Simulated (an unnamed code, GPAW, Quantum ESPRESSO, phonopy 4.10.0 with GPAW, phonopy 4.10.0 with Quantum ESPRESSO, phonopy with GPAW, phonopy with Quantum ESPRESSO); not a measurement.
## SiTe (F-43m): what a setting does to phonons from forces

Aim: how the phonons of SiTe (F-43m) from displaced cells move with one setting.

Program: Quantum ESPRESSO 7.5. Level of theory: DFT PBE, plane waves, GBRV ultrasoft pseudopotentials (first level). Results are calculated unless marked as measured.

Report form: the programs' logs are mostly left out.

The structure was built from a prototype and need not be the compound's stable phase.

**1. Starting point**

Symmetry: F-43m, No. 216, cubic system. The conventional cell has a = 6.694 Å, b = 6.694 Å, c = 6.694 Å, α = 90.00°, β = 90.00°, γ = 90.00°. Si has 4 Te at 2.90 Å nearest. Te has 4 Si at 2.90 Å nearest. Farther neighbours and most contacts between anions are not listed.

Coordinates:

```cif
data_structure
_symmetry_space_group_name_H-M 'F-43m'
_symmetry_Int_Tables_number 216
_cell_length_a 6.6936
_cell_length_b 6.6936
_cell_length_c 6.6936
_cell_angle_alpha 90.000
_cell_angle_beta 90.000
_cell_angle_gamma 90.000
_cell_volume 299.90
loop_
_atom_site_label
_atom_site_type_symbol
_atom_site_symmetry_multiplicity
_atom_site_Wyckoff_symbol
_atom_site_fract_x
_atom_site_fract_y
_atom_site_fract_z
_atom_site_occupancy
Si1 Si 4 a 0.00000 0.00000 0.00000 1
Te1 Te 4 c 0.25000 0.25000 0.25000 1
```

**2. A first look**

A cheap run with smearing and empty bands tells whether the crystal has a gap, which sets the smearing width and the k meshes later on.

This step: DFT PBE, scalar-relativistic, plane waves, PAW; PAW set soft_1 (unnamed code).

Contents of input.yaml:

```yaml
crystal:
  lattice:
    - [0.0, 3.34681, 3.34681]
    - [3.34681, 0.0, 3.34681]
    - [3.34681, 3.34681, 0.0]
  atoms:
    - { symbol: Si, position: [0.0, 0.0, 0.0] }
    - { symbol: Te, position: [0.75, 0.75, 0.75] }
kpoints:
  mp_grid: { grid: [6, 6, 6] }
hamiltonian:
  xc: pbe
  pseudopotentials: { kind: paw, paw: { folder: soft_1 } }
scf:
  occupations: { method: gaussian, width: 0.1 }
output:
  forces: true
  stress: true
  eigenvalues: true
```

The run is started by

```console
$ dft run input.yaml --threads 2 --pin off --max-ram 5120MiB --backend cpu --events-out ev --progress --plain --runs-dir out
```

It took 2 s on 2 threads of AMD EPYC 7R13 (Zen 3), shared host; peak memory 0.35 GiB.

Worked out from the results:

```
pressure          : -1.273 GPa
volume per atom   : 37.49 Å³
gap on the k-mesh : 0 eV
```

No gap opens on this mesh, so smearing is kept; the start stands at -1.3 GPa.

**3. Relaxing the cell, Quantum ESPRESSO PBE**

A level has its own equilibrium cell, which is sought here; levels that aren't relaxed below take the first one's cell. Plane waves with GBRV ultrasoft potentials: the basis doesn't move with the atoms and converges with the cutoff.

This step: DFT PBE, plane waves, GBRV ultrasoft pseudopotentials (Quantum ESPRESSO 7.5).

Contents of relax.py:

```python
import os
import numpy as np
from ase.io import read, write
from ase.calculators.espresso import Espresso, EspressoProfile
from ase.constraints import FixSymmetry
from ase.optimize import BFGS
from ase.filters import FrechetCellFilter

def calculator(label):
    return Espresso(profile=EspressoProfile(command='mpirun -n 2 pw.x -nk 2', pseudo_dir=os.path.abspath('pseudo')), directory=label,
                    pseudopotentials={'Si': 'Si.upf', 'Te': 'Te.upf'}, kpts=(12, 12, 12),
                    input_data=dict(ecutwfc=54.0, ecutrho=324.0, occupations='smearing', smearing='fd', degauss=0.00735, conv_thr=1e-10,
                                    mixing_beta=0.7, electron_maxstep=200, tprnfor=True, tstress=True))

atoms = read('POSCAR')
atoms.set_constraint(FixSymmetry(atoms, symprec=1e-3))
atoms.calc = calculator('relax')
opt = BFGS(FrechetCellFilter(atoms), trajectory='relax.traj')
if not opt.run(fmax=0.002, steps=80):
    raise RuntimeError('relaxation not converged')
print('cell', atoms.cell.cellpar().round(4), 'volume per atom', round(atoms.get_volume() / len(atoms), 4))
```

Contents of POSCAR:

```
Si Te
 1.0000000000000000
     0.0000000000000000    3.3468100000000001    3.3468100000000001
     3.3468100000000001    0.0000000000000000    3.3468100000000001
     3.3468100000000001    3.3468100000000001    0.0000000000000000
 Si  Te 
   1   1
Direct
  0.0000000000000000  0.0000000000000000 -0.0000000000000000
  0.7500000000000000  0.7500000000000000  0.7500000000000001
```

The run is started by

```console
$ python relax.py
```

The steps of the relaxation:

```
step  energy less that of the first step (eV)  volume (Å³)
   1                                   0.0000        74.98
   2                                  -0.0051        74.41
   3                                  -0.0229        70.19
   4                                  -0.0230        70.36
```

```
conventional cell, symmetrised  before  after  change
                         a (Å)   6.694  6.553  -2.1 %
                         b (Å)   6.694  6.553  -2.1 %
                         c (Å)   6.694  6.553  -2.1 %
              volume (Å³/atom)   37.49  35.18  -6.2 %
```

Final coordinates:

```
Si Te
1.0
     0.00000    3.27673    3.27673
     3.27673    0.00000    3.27673
     3.27673    3.27673    0.00000
Si Te
1 1
Direct
  0.00000 0.00000 0.00000
  0.75000 0.75000 0.75000
```

Numbers from this step:

| Property | Result |
| --- | --- |
| volume per atom | 35.18 Å³ |

The cutoff is raised for this step, since the stress converges more slowly than the forces and a low one would shrink the cell.

**4. Forces on displaced atoms, Quantum ESPRESSO PBE (own cell)**

At the zone centre all cells move alike, so single atoms of the unit cell are moved, by 0.02 Å along the few directions that symmetry leaves unlike. A plane-wave run of another program serves as the yardstick of the series.

Contents of forces.py:

```python
import os
import numpy as np
from ase.io import read, write
from ase.calculators.espresso import Espresso, EspressoProfile
from glob import glob

def calculator(label):
    return Espresso(profile=EspressoProfile(command='mpirun -n 2 pw.x -nk 2', pseudo_dir=os.path.abspath('pseudo')), directory=label,
                    pseudopotentials={'Si': 'Si.upf', 'Te': 'Te.upf'}, kpts=(12, 12, 12),
                    input_data=dict(ecutwfc=40.0, ecutrho=240.0, occupations='smearing', smearing='fd', degauss=0.00735, conv_thr=1e-10,
                                    mixing_beta=0.7, electron_maxstep=200, tprnfor=True, tstress=False))

forces = []
for name in sorted(glob('POSCAR-*')):
    atoms = read(name, format='vasp')
    atoms.calc = calculator(name.replace('POSCAR', 'disp'))
    forces.append(atoms.get_forces())
    print(name, 'energy', round(atoms.get_potential_energy(), 6), 'eV  largest force', round(float(abs(forces[-1]).max()), 5), 'eV/A', flush=True)
np.save('forces.npy', np.array(forces))
```

Contents of POSCAR:

```
Si Te
 1.0000000000000000
     0.0000000000000000    3.2767311000000001    3.2767311000000006
     3.2767310999999992    0.0000000000000000    3.2767311000000006
     3.2767310999999997    3.2767311000000006    0.0000000000000000
 Si  Te 
   1   1
Direct
  0.0000000000000000 -0.0000000000000000  0.0000000000000000
  0.7500000000000001  0.7499999999999998  0.7500000000000000
```

Contents of displace.py:

```python
import phonopy
from phonopy.interface.calculator import read_crystal_structure, write_supercells_with_displacements

cell, info = read_crystal_structure('POSCAR', interface_mode='vasp')
ph = phonopy.Phonopy(cell, supercell_matrix=[1, 1, 1], primitive_matrix='P')
ph.generate_displacements(distance=0.02)
write_supercells_with_displacements('vasp', ph.supercell, ph.supercells_with_displacements)
ph.save('phonopy_disp.yaml')
print(len(ph.supercells_with_displacements), 'displaced supercells of', len(ph.supercell), 'atoms')
```

The run is started by

```console
$ python displace.py
$ python forces.py
```

The largest force component is 0.038 eV/Å. The forces are taken at 40 Ry, well under the cutoff of the relaxation, so they carry a larger basis error.

**5. Force constants by phonopy, Quantum ESPRESSO PBE (own cell)**

Forces over shifts give the constants, symmetry fills in the rest, and the drift of the forces is removed so that the acoustic modes vanish at Γ.

Contents of phonons.py:

```python
import numpy as np
import phonopy

ph = phonopy.load('phonopy_disp.yaml', produce_fc=False, is_nac=False)
f = np.load('forces.npy')
ph.forces = f - f.mean(axis=1, keepdims=True)
ph.produce_force_constants()
ph.symmetrize_force_constants()
ph.run_qpoints([[0, 0, 0]])
print('THz', np.round(ph.qpoints.frequencies[0], 3))
ph.set_irreps([0, 0, 0], degeneracy_tolerance=0.05)
ph.show_irreps()
```

The run is started by

```console
$ python phonons.py
```

Numbers from this step:

```
highest optical zone-centre mode (no LO-TO term) : 179.3 cm⁻¹
lowest optical zone-centre mode                  : 179.3 cm⁻¹
```

No LO-TO term; unit eigenvectors of the mass-weighted matrix. The modes at Γ (shares of kinetic energy by element, %):

```
mode  frequency (cm⁻¹)  symmetry  Si %  Te %
   1               0.0        T2    18    82
   2               0.0        T2    18    82
   3               0.0        T2    18    82
   4             179.3        T2    82    18
   5             179.3        T2    82    18
   6             179.3        T2    82    18
```

Displacements in mode 5 (179.3 cm⁻¹), the largest set to 1:
```
Si1 -0.40  1.00  0.64
Te2  0.09 -0.22 -0.14
```

The lowest optical mode at Γ lies at 179 cm⁻¹.

**6. Displaced cells, cutoff 800 eV**

The cutoff sets the plane-wave basis or, with atomic orbitals, the real-space grid on which the energy ripples as atoms move; second derivatives magnify both errors, so it is scanned. Plane waves don't move with the atoms and converge with the cutoff; the PAW setups add fixed atomic parts.

This step: DFT PBE, scalar-relativistic, plane waves, GPAW PAW setups (GPAW 26.7.0).

Contents of forces.py:

```python
import os
import numpy as np
from ase.io import read, write
from gpaw import GPAW, PW, FermiDirac
from glob import glob
from ase.parallel import parprint, world

def calculator(label):
    return GPAW(mode=PW(800), xc='PBE', kpts={'size': (12, 12, 12), 'gamma': True}, occupations=FermiDirac(0.1),
                convergence={'forces': 1e-4, 'density': 1e-7}, maxiter=200, txt=label + '.txt')

forces = []
for name in sorted(glob('POSCAR-*')):
    atoms = read(name, format='vasp')
    atoms.calc = calculator(name.replace('POSCAR', 'disp'))
    forces.append(atoms.get_forces())
    parprint(name, 'energy', round(atoms.get_potential_energy(), 6), 'eV  largest force', round(float(abs(forces[-1]).max()), 5), 'eV/A', flush=True)
if world.rank == 0:
    np.save('forces.npy', np.array(forces))
```

POSCAR is that of step 4.

displace.py is that of step 4.

The run is started by

```console
$ python displace.py
$ mpirun -n 2 gpaw python forces.py
```

The largest force component is 0.037 eV/Å.

**7. Force constants by phonopy, cutoff 800 eV**

phonons.py is that of step 5.

The run is started by

```console
$ python phonons.py
```

The highest optical mode goes from 179.3 cm⁻¹ in the first run to 176.9 cm⁻¹ in the same cell.

**8. Side by side: Quantum ESPRESSO PBE GBRV ultrasoft 40 (own cell) and GPAW PBE 800**

Modes are matched by rank at each shared wavevector, so modes of unlike symmetry can be paired where their order differs.

Worked out from the results:

* root-mean-square difference: 2.4 cm⁻¹
* largest difference: 2.4 cm⁻¹

Mode numbers are those of the first run; the acoustic modes at Γ are left out. Frequencies side by side, by row:

```
q (reciprocal lattice)  mode  Quantum ESPRESSO PBE GBRV ultrasoft 40 (own cell) (cm⁻¹)  GPAW PBE 800 (cm⁻¹)
                 0 0 0     4                                                     179.3                176.9
                 0 0 0     5                                                     179.3                176.9
                 0 0 0     6                                                     179.3                176.9
```

The largest difference on the solved modes is 2.4 cm⁻¹, 1.3 % of the first level's highest frequency.

**9. Forces on displaced atoms, cutoff 200 eV**

forces.py: that of step 6 with these lines changed.

```diff
@@ -8,3 +8,3 @@
 def calculator(label):
-    return GPAW(mode=PW(800), xc='PBE', kpts={'size': (12, 12, 12), 'gamma': True}, occupations=FermiDirac(0.1),
+    return GPAW(mode=PW(200), xc='PBE', kpts={'size': (12, 12, 12), 'gamma': True}, occupations=FermiDirac(0.1),
                 convergence={'forces': 1e-4, 'density': 1e-7}, maxiter=200, txt=label + '.txt')
```

POSCAR is that of step 6.

displace.py is that of step 6.

The run is started by

```console
$ python displace.py
$ mpirun -n 2 gpaw python forces.py
```

The largest force component is 0.038 eV/Å.

**10. From forces to phonons, cutoff 200 eV**

phonons.py is that of step 7.

The run is started by

```console
$ python phonons.py
```

The highest optical mode goes from 179.3 cm⁻¹ in the first run to 178.2 cm⁻¹ in the same cell.

**11. The two compared: Quantum ESPRESSO PBE GBRV ultrasoft 40 (own cell) and GPAW PBE 200**

Modes are paired by rank here, not by symmetry.

Worked out from the results:

| Property | Result |
| --- | --- |
| root-mean-square difference | 1.15 cm⁻¹ |
| largest difference | 1.15 cm⁻¹ |

Mode numbers are those of the first run; the acoustic modes at Γ are left out. Frequencies side by side, by row:

```
q (reciprocal lattice)  mode  Quantum ESPRESSO PBE GBRV ultrasoft 40 (own cell) (cm⁻¹)  GPAW PBE 200 (cm⁻¹)
                 0 0 0     4                                                     179.3                178.2
                 0 0 0     5                                                     179.3                178.2
                 0 0 0     6                                                     179.3                178.2
```

The largest difference on the solved modes is 1.15 cm⁻¹, 0.64 % of the first level's highest frequency.

**12. Forces on displaced atoms, cutoff 300 eV**

forces.py: that of step 9 with these lines changed.

```diff
@@ -8,3 +8,3 @@
 def calculator(label):
-    return GPAW(mode=PW(200), xc='PBE', kpts={'size': (12, 12, 12), 'gamma': True}, occupations=FermiDirac(0.1),
+    return GPAW(mode=PW(300), xc='PBE', kpts={'size': (12, 12, 12), 'gamma': True}, occupations=FermiDirac(0.1),
                 convergence={'forces': 1e-4, 'density': 1e-7}, maxiter=200, txt=label + '.txt')
```

POSCAR is that of step 9.

displace.py is that of step 9.

The run is started by

```console
$ python displace.py
$ mpirun -n 2 gpaw python forces.py
```

The largest force component is 0.038 eV/Å.

**13. From forces to phonons, cutoff 300 eV**

phonons.py is that of step 10.

The run is started by

```console
$ python phonons.py
```

The highest optical mode goes from 179.3 cm⁻¹ in the first run to 177.0 cm⁻¹ in the same cell.

**14. The two compared: Quantum ESPRESSO PBE GBRV ultrasoft 40 (own cell) and GPAW PBE 300**

Numbers from this step:

```yaml
root_mean_square_difference: 2.28 cm⁻¹
largest_difference: 2.28 cm⁻¹
```

Mode numbers are those of the first run; the acoustic modes at Γ are left out. Frequencies side by side, by row:

```
q (reciprocal lattice)  mode  Quantum ESPRESSO PBE GBRV ultrasoft 40 (own cell) (cm⁻¹)  GPAW PBE 300 (cm⁻¹)
                 0 0 0     4                                                     179.3                  177
                 0 0 0     5                                                     179.3                  177
                 0 0 0     6                                                     179.3                  177
```

The largest difference on the solved modes is 2.3 cm⁻¹, 1.3 % of the first level's highest frequency.

**15. Forces on displaced atoms, cutoff 400 eV**

forces.py: that of step 12 with these lines changed.

```diff
@@ -8,3 +8,3 @@
 def calculator(label):
-    return GPAW(mode=PW(300), xc='PBE', kpts={'size': (12, 12, 12), 'gamma': True}, occupations=FermiDirac(0.1),
+    return GPAW(mode=PW(400), xc='PBE', kpts={'size': (12, 12, 12), 'gamma': True}, occupations=FermiDirac(0.1),
                 convergence={'forces': 1e-4, 'density': 1e-7}, maxiter=200, txt=label + '.txt')
```

POSCAR is that of step 12.

displace.py is that of step 12.

The run is started by

```console
$ python displace.py
$ mpirun -n 2 gpaw python forces.py
```

The largest force component is 0.037 eV/Å.

**16. From forces to phonons, cutoff 400 eV**

phonons.py is that of step 13.

The run is started by

```console
$ python phonons.py
```

The highest optical mode goes from 179.3 cm⁻¹ in the first run to 176.9 cm⁻¹ in the same cell.

**17. Side by side: Quantum ESPRESSO PBE GBRV ultrasoft 40 (own cell) and GPAW PBE 400**

Worked out from the results:

| Item | Value |
| --- | --- |
| root-mean-square difference | 2.37 cm⁻¹ |
| largest difference | 2.37 cm⁻¹ |

(Part 1 of 2 ends here.)

[Host names and launcher messages were left out of these logs when they were recorded.]

[Logs are printed without paths, hosts, clocks, repeated set-up lines and the standing remarks that a program may print on its own settings, such as how far it seeks lower states.]

[Hosts, paths, dates, database ids (printed as entryN), source tags and the programs' standing remarks are cut or masked in the printed files.]
